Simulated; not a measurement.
# Na chain started as a strip of triangles: period, moment and channels by functional

Wanted: the relaxed geometry and the open channels of the Na chain started as a strip of triangles, by several methods.

Calculated with an electronic-structure code; DFT PBE, plane waves, PAW; relaxation of a chain's period, in the first sound run; inputs show where later runs differ.

Most raw output is cut from this account.

In doubt: warnings of the run leave room for a lower electronic state (steps 2, 4, 6), so energies may not be the lowest and differences between runs may mislead.

## (1) The structure

The cell holds 2 atoms: 2 Na. Its edges and angles: a = 9.000 Å, b = 7.500 Å, c = 3.249 Å, α = 90.0°, β = 90.0°, γ = 90.0°. Vacuum lies along a and b. The structure's axis is c.

## (2) The relaxed wire, level PBE, cutoff 420 eV

Band widths follow the bond lengths, so the chain is relaxed first. The atoms and the third cell vector are free; the box across stays fixed as vacuum. Moments are seeded so that a magnetic state can form if it lies lower. A Fermi-Dirac smearing is set since the result may be a metal. The pressure printed is a third of the stress's trace over the whole box, vacuum included; only the stress along the axis is relaxed.

Input file input.yaml:

```yaml
crystal:
  lattice:
    - [9.0, 0.0, 0.0]
    - [0.0, 7.5, 0.0]
    - [0.0, 0.0, 3.24862]
  atoms:
    - { symbol: Na, position: [0.345804444, 0.5, 0.0], spin: 0.5 }
    - { symbol: Na, position: [0.654195556, 0.5, 0.5], spin: 0.5 }
magnetization:
  spin_polarized: true
kpoints:
  mp_grid: { grid: [1, 1, 25] }
scf:
  occupations: { method: fermi_dirac, width: 0.05 }
hamiltonian:
  xc: pbe
relax:
  cell: { fix: [a, b, alpha, beta, gamma] }
  max_steps: 60
```

Launch:

```console
dft run input.yaml --threads 4 --pin off --max-ram 8192MiB --backend cpu --events-out ev --progress --plain --runs-dir out
```

Wall time 25 s (4 threads of Arm Neoverse V2, shared host); peak memory 0.49 GiB.

Relaxation path:

```
step  energy less that of the first step (eV)  largest force component (eV/Å)  pressure (GPa)  volume (Å³)
   1                                   0.0000                          0.2859            0.46       219.28
   2                                  -0.0424                          0.1914            0.32       222.94
   3                                  -0.1043                          0.0361            0.03       233.73
   4                                  -0.1269                          0.0174           -0.14       244.49
   5                                  -0.1304                          0.0125           -0.25       255.46
   6                                  -0.1312                          0.0061           -0.21       253.28
   7                                  -0.1314                          0.0036           -0.20       252.20
  8*                                  -0.1354                          0.0036           -0.17       252.20
   9                                  -0.1369                          0.0076           -0.20       256.11
  10                                  -0.1408                          0.0166           -0.24       265.41
  11                                  -0.1428                          0.0008           -0.26       276.12
  12                                  -0.1431                          0.0001           -0.25       273.76
 13*                                  -0.1434                          0.0001           -0.25       273.76
```

Relaxation steps marked * repeat the geometry before them on a plane-wave basis chosen anew for their cell, so energy and pressure can jump there.

The run keeps the 8 symmetry operations that it works with, so distortions that break them were not tested.

| cell as run | before | after | change |
| --- | --- | --- | --- |
| c (Å) | 3.249 | 4.056 | +24.8 % |

The relaxed structure:

```
Na
1.0
     9.00000    0.00000    0.00000
     0.00000    7.50000    0.00000
     0.00000    0.00000    4.05570
Na
2
Direct
  0.34524 0.50000 0.00000
  0.65476 0.50000 0.50000
```

Numbers from this step:

- energy at zero smearing: -2971.9718 eV
- cell length along the wire: 4.056 Å

The cell's length comes to 4.056 Å with no moment. That is +25 % against the start, more than a small adjustment.

The cell grew by 24.8 % in its periodic edges. From the first step to the last the energy fell by 0.143 eV, across changes of basis, and the largest move was 0.005 Å (Na1 and 1 other atom alike).

## (3) The wire at its relaxed period, level PBE, k-mesh 1×1×20

This step: DFT PBE, plane waves, PAW; channels and complex bands of a perfect chain.

At the relaxed period the Bloch states of the perfect chain are found at each energy: those that move forward count the open channels, and those that decay describe how a disturbance dies away inside the wire itself. An energy step of 0.035 eV is under the 0.039 eV that the program asks for its thermal average at 300 K.

Input file input.yaml:

```yaml
crystal:
  lattice:
    - [9.0, 0.0, 0.0]
    - [0.0, 7.5, 0.0]
    - [0.0, 0.0, 4.0556994997]
  atoms:
    - { symbol: Na, position: [0.345237175, 0.5, 0.0] }
    - { symbol: Na, position: [0.654762825, 0.5, 0.5] }
kpoints:
  mp_grid: { grid: [1, 1, 20] }
  band_path: { path: ["Γ", Z], npoints: 60 }
scf:
  occupations: { method: fermi_dirac, width: 0.05 }
hamiltonian:
  xc: pbe
output:
  transmission:
    e_range: [-2, 2]
    de: 0.035
    kmesh: [1, 1]
    reduced_basis: true
    leads: [[0, 0]]
  dos: { projected: true, e_range: [-6, 4] }
  write_potential: true
  write_density: true
  volumetric_format: npy
  elf: true
```

It took 16 s on 4 threads; peak memory 0.53 GiB.

Numbers from this step:

| Property | Result |
| --- | --- |
| energy at zero smearing | -2971.9713 eV |
| channels at the energy nearest the Fermi level, one spin | 1 |
| conductance of the lead as this run defines it | 1.339 G₀ |
| band gap | 0 eV |

Open channels of the lead, one spin against energy, zero at the Fermi level:

| energy (eV) | open channels of the lead, one spin |
| --- | --- |
| -2.00 | 0 |
| -1.90 | 1 |
| -1.79 | 1 |
| -1.69 | 1 |
| -1.58 | 1 |
| -1.48 | 1 |
| -1.37 | 1 |
| -1.23 | 1 |
| -1.12 | 1 |
| -1.02 | 1 |
| -0.92 | 1 |
| -0.81 | 1 |
| -0.70 | 1 |
| -0.60 | 1 |
| -0.49 | 1 |
| -0.39 | 1 |
| -0.28 | 1 |
| -0.18 | 1 |
| -0.07 | 1 |
| -0.01 | 1 |
| 0.07 | 2 |
| 0.17 | 2 |
| 0.28 | 2 |
| 0.38 | 2 |
| 0.48 | 2 |
| 0.59 | 2 |
| 0.69 | 2 |
| 0.80 | 3 |
| 0.91 | 3 |
| 1.01 | 3 |
| 1.11 | 3 |
| 1.22 | 4 |
| 1.36 | 2 |
| 1.47 | 2 |
| 1.57 | 2 |
| 1.68 | 4 |
| 1.78 | 4 |
| 1.89 | 4 |
| 1.99 | 4 |

The slowest values at each energy, most degenerate partners merged, listed up to 1.5 1/Å. Table of Im kz of the slowest decaying states by energy, zero at the Fermi level:

| energy (eV) | decay 1 (Å⁻¹) | decay 2 (Å⁻¹) | decay 3 (Å⁻¹) | decay 4 (Å⁻¹) |
| --- | --- | --- | --- | --- |
| -2.0000 | 0.104 | 0.717 | 0.855 | 0.936 |
| -1.7550 | 0.673 | 0.816 | 0.900 | 1.01 |
| -1.5100 | 0.625 | 0.774 | 0.861 | 0.977 |
| -1.2650 | 0.574 | 0.730 | 0.821 | 0.944 |
| -0.9850 | 0.508 | 0.676 | 0.773 | 0.905 |
| -0.7400 | 0.442 | 0.625 | 0.728 | 0.870 |
| -0.4950 | 0.364 | 0.570 | 0.681 | 0.833 |
| -0.2500 | 0.263 | 0.508 | 0.630 | 0.794 |
| -0.0050 | 0.0762 | 0.438 | 0.574 | 0.753 |
| 0.2400 | 0.355 | 0.512 | 0.710 | 0.875 |
| 0.4850 | 0.244 | 0.442 | 0.663 | 0.836 |
| 0.7650 | 0.345 | 0.606 | 0.789 | 0.890 |
| 1.0100 | 0.228 | 0.551 | 0.745 | 0.853 |
| 1.2550 | 0.00575 | 0.490 | 0.698 | 0.815 |
| 1.5000 | 0.0278 | 0.420 | 0.649 | 0.774 |
| 1.7450 | 0.335 | 0.595 | 0.731 | 0.765 |

Electronic bands along the path, in eV, zero at the Fermi level:

```
  point  band 9  band 10  band 11  band 12  band 13
      Γ   -1.96     0.02     0.70     1.20     2.17
halfway   -1.38     0.59     1.26     1.75     2.74
      Z    0.33     0.33     2.28     2.28     2.98
```

Electrostatic potential energy in the ca plane at fractional y = 0.500, with atoms of Na within 0.2 Å of it. With pseudopotentials it is smooth inside the atoms' cores, unlike the true potential.

Ten even steps from '_' (-57 eV) to '@' (1 eV), each cell a mean:
```
@@@@@@@@@@@@@@@@@@@@@@@@@@@@
@@@@@@@@@@@@@@@@@@@@@@@@@@@@
@@@@@@@@@@@@@@@@@@@@@@@@@@@@
@@@@@@@@@@@@@@@@@@@@@@@@@@@@
@@@@@@@@@@@@@@@@@@@@@@@@@@@@
@@@@@@@@@@@@%%%%%%@@@@@@@@@@
@@@@@@@@%%##++==**%%@@@@@@@@
@@@@@@@@%%==____..++%%@@@@@@
@@@@@@@@%%==____..++%%@@@@@@
@@@@@@@@%%##++==**%%@@@@@@@@
@@@@@@@@@@@@%%%%%%@@@@@@@@@@
@@@@@@@@@@@@@@@@@@@@@@@@@@@@
@@@@@@@@@@@@@@@@@@@@@@@@@@@@
####%%@@@@@@@@@@@@@@@@@@%%##
..::##%%@@@@@@@@@@@@@@%%++::
____++%%@@@@@@@@@@@@@@%%--__
..--##%%@@@@@@@@@@@@@@%%++::
####%%@@@@@@@@@@@@@@@@@@%%##
@@@@@@@@@@@@@@@@@@@@@@@@@@@@
@@@@@@@@@@@@@@@@@@@@@@@@@@@@
@@@@@@@@@@@@@@@@@@@@@@@@@@@@
@@@@@@@@@@@@@@@@@@@@@@@@@@@@
@@@@@@@@@@@@@@@@@@@@@@@@@@@@
@@@@@@@@@@@@@@@@@@@@@@@@@@@@
```
Columns run along c (4.1 Å; values clipped at the 3rd and 97th percentile), rows up along a (9.0 Å). Atoms in or near the plane, at fractional coordinates: Na at (0.00, 0.35), Na at (0.50, 0.65).

Valence density in the ca plane at fractional y = 0.500, with atoms of Na within 0.2 Å of it. It is the smooth field of the valence electrons, not physical close to the nuclei.

Ten steps, logarithmic in the rise over the least value, from '0' (0 e/Å³) to '9' (19 e/Å³), each cell a mean:
```
00000000000000
00000000000000
00000000000000
00000000000000
00000000000000
00000011100000
00001256420000
00002699851000
00002699851000
00001356520000
00000011100000
00000000000000
00000000000000
43100000000013
87310000000157
98510000000269
87310000000157
32100000000012
00000000000000
00000000000000
00000000000000
00000000000000
00000000000000
00000000000000
```
Columns run along c (4.1 Å), rows up along a (9.0 Å). Atoms in or near the plane, at fractional coordinates: Na at (0.00, 0.35), Na at (0.50, 0.65).

ELF in the ca plane at fractional y = 0.500, with atoms of Na within 0.2 Å of it. It is the smooth field of the valence electrons, not physical close to the nuclei.

Ten even steps from '_' (0.03) to '@' (0.89), each cell a mean:
```
____________________________
::::::::::::::::::::::::::::
==========----------========
####**++--::......::==++####
%%%%**--____________..--##%%
@@%%--______..::..____..++%%
@@##..__..==****++--____--%%
@@##..__--**==--++**..__--%%
@@##..__::**==--++++..__--%%
@@@@--____--++**++::____**@@
@@@@##--____....____..==%%@@
====****==::......--++**++==
____..::**##########++::____
==--____::##@@@@@@**..__..--
++**==____==@@@@%%::__..++**
::++++..__::%%@@**..__--**==
++**==____::%%@@**..__..****
==--..____==%%@@##--____..--
________::**%%@@%%++..______
____..::++##%%%%##**==::____
::::--==++**********++==--::
----------------------------
............................
____________________________
```
Columns run along c (4.1 Å), rows up along a (9.0 Å). Atoms in or near the plane, at fractional coordinates: Na at (0.00, 0.35), Na at (0.50, 0.65).

By hand: the program gives 1.5369 × 10^14 S/m² over the cell's cross-section of 67.50 Å² = 6.750 × 10^-19 m², so one cell conducts 1.037 × 10^-4 S. Divided by G0 = 2e²/h = 7.748 × 10^-5 S this is 1.34 G0, a resistance of 9.64 kΩ.

At the computed energy nearest the Fermi level there are 1 channel a spin, and the thermal average gives 1.34 G₀.

## (4) The relaxed wire

This step: DFT RPBE, plane waves, PAW; relaxation of a chain's period.

The relaxation is repeated under another functional. RPBE strengthens the exchange enhancement and tends to longer, weaker bonds than PBE.

Input file input.yaml:

```yaml
crystal:
  lattice:
    - [9.0, 0.0, 0.0]
    - [0.0, 7.5, 0.0]
    - [0.0, 0.0, 3.24862]
  atoms:
    - { symbol: Na, position: [0.345804444, 0.5, 0.0], spin: 0.5 }
    - { symbol: Na, position: [0.654195556, 0.5, 0.5], spin: 0.5 }
magnetization:
  spin_polarized: true
kpoints:
  mp_grid: { grid: [1, 1, 25] }
scf:
  occupations: { method: fermi_dirac, width: 0.05 }
hamiltonian:
  xc: rpbe
relax:
  cell: { fix: [a, b, alpha, beta, gamma] }
  max_steps: 60
```

The job ended after 32 s (4 threads; peak memory 0.52 GiB).

Relaxation path:

| step | energy less that of the first step (eV) | largest force component (eV/Å) | pressure (GPa) | volume (Å³) |
| --- | --- | --- | --- | --- |
| 1 | 0.0000 | 0.3447 | 0.61 | 219.28 |
| 2 | -0.0621 | 0.2245 | 0.43 | 223.78 |
| 3 | -0.1406 | 0.0597 | 0.12 | 234.54 |
| 4 | -0.1736 | 0.0029 | -0.06 | 245.34 |
| 5 | -0.1838 | 0.0112 | -0.19 | 256.31 |
| 6 | -0.1839 | 0.0071 | -0.19 | 256.48 |
| 7 | -0.1840 | 0.0001 | -0.19 | 256.88 |
| 8* | -0.1908 | 0.0002 | -0.14 | 256.88 |
| 9 | -0.1953 | 0.0004 | -0.16 | 262.46 |
| 10 | -0.2034 | 0.0048 | -0.19 | 272.97 |
| 11 | -0.2053 | 0.0036 | -0.22 | 277.99 |
| 12 | -0.2062 | 0.0009 | -0.23 | 282.78 |
| 13 | -0.2092 | 0.0072 | -0.26 | 293.47 |
| 14* | -0.2121 | 0.0073 | -0.24 | 293.47 |
| 15 | -0.2172 | 0.0071 | -0.24 | 304.30 |
| 16 | -0.2179 | 0.0050 | -0.25 | 307.45 |
| 17* | -0.2180 | 0.0050 | -0.26 | 307.45 |

Relaxation steps marked * repeat the geometry before them on a plane-wave basis chosen anew for their cell, so energy and pressure can jump there.

Forces are held to the 8 operations that the run works with; a distortion that breaks them can't arise in this run.

| cell as run | before | after | change |
| --- | --- | --- | --- |
| c (Å) | 3.249 | 4.555 | +40.2 % |

The atoms that moved most (Å, along periodic axes as changes of fractional coordinates times the final cell, across vacuum about the mean position):

```csv
atom,dx,dy,dz,length
Na1,0.084,0.000,0.000,0.084
Na2,-0.084,0.000,0.000,0.084
```

Final coordinates:

```cif
data_structure
_symmetry_space_group_name_H-M 'P 1'
_symmetry_Int_Tables_number 1
_cell_length_a 9.0000
_cell_length_b 7.5000
_cell_length_c 4.5548
_cell_angle_alpha 90.000
_cell_angle_beta 90.000
_cell_angle_gamma 90.000
_cell_volume 307.45
loop_
_atom_site_label
_atom_site_type_symbol
_atom_site_fract_x
_atom_site_fract_y
_atom_site_fract_z
_atom_site_occupancy
Na1 Na 0.35512 0.50000 0.00000 1
Na2 Na 0.64488 0.50000 0.50000 1
```

The cell's length comes to 4.555 Å, +12.3 % against the first run, with no moment. That is +40 % against the start, more than a small adjustment.

## (5) The perfect wire, level RPBE, k-mesh 1×1×18

This step: DFT RPBE, plane waves, PAW; channels and complex bands of a perfect chain.

The channels are counted again under RPBE, at the period that it gave.

Input file input.yaml:

```yaml
crystal:
  lattice:
    - [9.0, 0.0, 0.0]
    - [0.0, 7.5, 0.0]
    - [0.0, 0.0, 4.5547814765]
  atoms:
    - { symbol: Na, position: [0.355119561, 0.5, 0.0] }
    - { symbol: Na, position: [0.644880439, 0.5, 0.5] }
kpoints:
  mp_grid: { grid: [1, 1, 18] }
  band_path: { path: ["Γ", Z], npoints: 60 }
scf:
  occupations: { method: fermi_dirac, width: 0.05 }
hamiltonian:
  xc: rpbe
output:
  transmission:
    e_range: [-2, 2]
    de: 0.035
    kmesh: [1, 1]
    reduced_basis: true
    leads: [[0, 0]]
  dos: { projected: true, e_range: [-6, 4] }
```

Elapsed: 16 s, on 4 threads; peak memory 0.54 GiB; 56 s of CPU time.

At the computed energy nearest the Fermi level there are 1 channel a spin, and the thermal average gives 1.00 G₀.

## (6) Relaxation of atoms and period

This step: DFT PBEsol, plane waves, PAW; relaxation of a chain's period.

The relaxation is repeated under another functional. PBEsol weakens PBE's gradient terms and usually lands between LDA and PBE.

Input file input.yaml:

```yaml
crystal:
  lattice:
    - [9.0, 0.0, 0.0]
    - [0.0, 7.5, 0.0]
    - [0.0, 0.0, 3.24862]
  atoms:
    - { symbol: Na, position: [0.345804444, 0.5, 0.0], spin: 0.5 }
    - { symbol: Na, position: [0.654195556, 0.5, 0.5], spin: 0.5 }
magnetization:
  spin_polarized: true
kpoints:
  mp_grid: { grid: [1, 1, 25] }
scf:
  occupations: { method: fermi_dirac, width: 0.05 }
hamiltonian:
  xc: pbesol
relax:
  cell: { fix: [a, b, alpha, beta, gamma] }
  max_steps: 60
```

It took 25 s on 4 threads; peak memory 0.48 GiB; 95 s of CPU time.

The steps of the relaxation:

| step | energy less that of the first step (eV) | largest force component (eV/Å) | pressure (GPa) | volume (Å³) |
| --- | --- | --- | --- | --- |
| 1 | 0.0000 | 0.2697 | 0.42 | 219.28 |
| 2 | -0.0393 | 0.1818 | 0.28 | 222.88 |
| 3 | -0.0999 | 0.0355 | 0.00 | 233.67 |
| 4 | -0.1232 | 0.0099 | -0.16 | 244.48 |
| 5 | -0.1269 | 0.0166 | -0.24 | 251.01 |
| 6 | -0.1273 | 0.0030 | -0.22 | 251.44 |
| 7 | -0.1273 | 0.0001 | -0.23 | 251.96 |
| 8* | -0.1312 | 0.0000 | -0.19 | 251.96 |
| 9 | -0.1340 | 0.0158 | -0.24 | 258.11 |
| 10 | -0.1396 | 0.0057 | -0.27 | 268.82 |
| 11 | -0.1390 | 0.0068 | -0.29 | 279.43 |
| 12 | -0.1399 | 0.0033 | -0.28 | 273.98 |
| 13 | -0.1400 | 0.0003 | -0.28 | 272.58 |
| 14* | -0.1403 | 0.0003 | -0.27 | 272.58 |

Relaxation steps marked * repeat the geometry before them on a plane-wave basis chosen anew for their cell, so energy and pressure can jump there. Relaxation step 11 was tried and not accepted.

Forces are held to the 8 operations that the run works with; a distortion that breaks them can't arise in this run.

| cell as run | before | after | change |
| --- | --- | --- | --- |
| c (Å) | 3.249 | 4.038 | +24.3 % |

The atoms that moved most (Å, along periodic axes as changes of fractional coordinates times the final cell, across vacuum about the mean position):

```csv
atom,dx,dy,dz,length
Na1,-0.011,0.000,0.000,0.011
Na2,0.011,0.000,0.000,0.011
```

Final coordinates:

```xyz
2
Lattice="9.0000 0.0000 0.0000 0.0000 7.5000 0.0000 0.0000 0.0000 4.0382" Properties=species:S:1:pos:R:3
Na    3.1009    3.7500    0.0000
Na    5.8991    3.7500    2.0191
```

The cell's length comes to 4.038 Å, -0.4 % against the first run, with no moment. That is +24 % against the start, more than a small adjustment.

## (7) The wire at its relaxed period, level PBEsol, k-mesh 1×1×20

This step: DFT PBEsol, plane waves, PAW; channels and complex bands of a perfect chain.

The channels are counted again under PBEsol, at the period that it gave.

Input file input.yaml:

```yaml
crystal:
  lattice:
    - [9.0, 0.0, 0.0]
    - [0.0, 7.5, 0.0]
    - [0.0, 0.0, 4.0382433534]
  atoms:
    - { symbol: Na, position: [0.34453977, 0.5, 0.0] }
    - { symbol: Na, position: [0.65546023, 0.5, 0.5] }
kpoints:
  mp_grid: { grid: [1, 1, 20] }
  band_path: { path: ["Γ", Z], npoints: 60 }
scf:
  occupations: { method: fermi_dirac, width: 0.05 }
hamiltonian:
  xc: pbesol
output:
  transmission:
    e_range: [-2, 2]
    de: 0.035
    kmesh: [1, 1]
    reduced_basis: true
    leads: [[0, 0]]
  dos: { projected: true, e_range: [-6, 4] }
```

It took 16 s on 4 threads; peak memory 0.54 GiB.

At the computed energy nearest the Fermi level there are 1 channel a spin, and the thermal average gives 1.33 G₀.

(Continued in part 2 of 2.)

[Logs are printed without paths, hosts, clocks, repeated set-up lines and the standing remarks that a program may print on its own settings, such as how far it seeks lower states.]

[Hosts, paths, dates, database ids (printed as entryN), source tags and the programs' standing remarks are cut or masked in the printed files.]
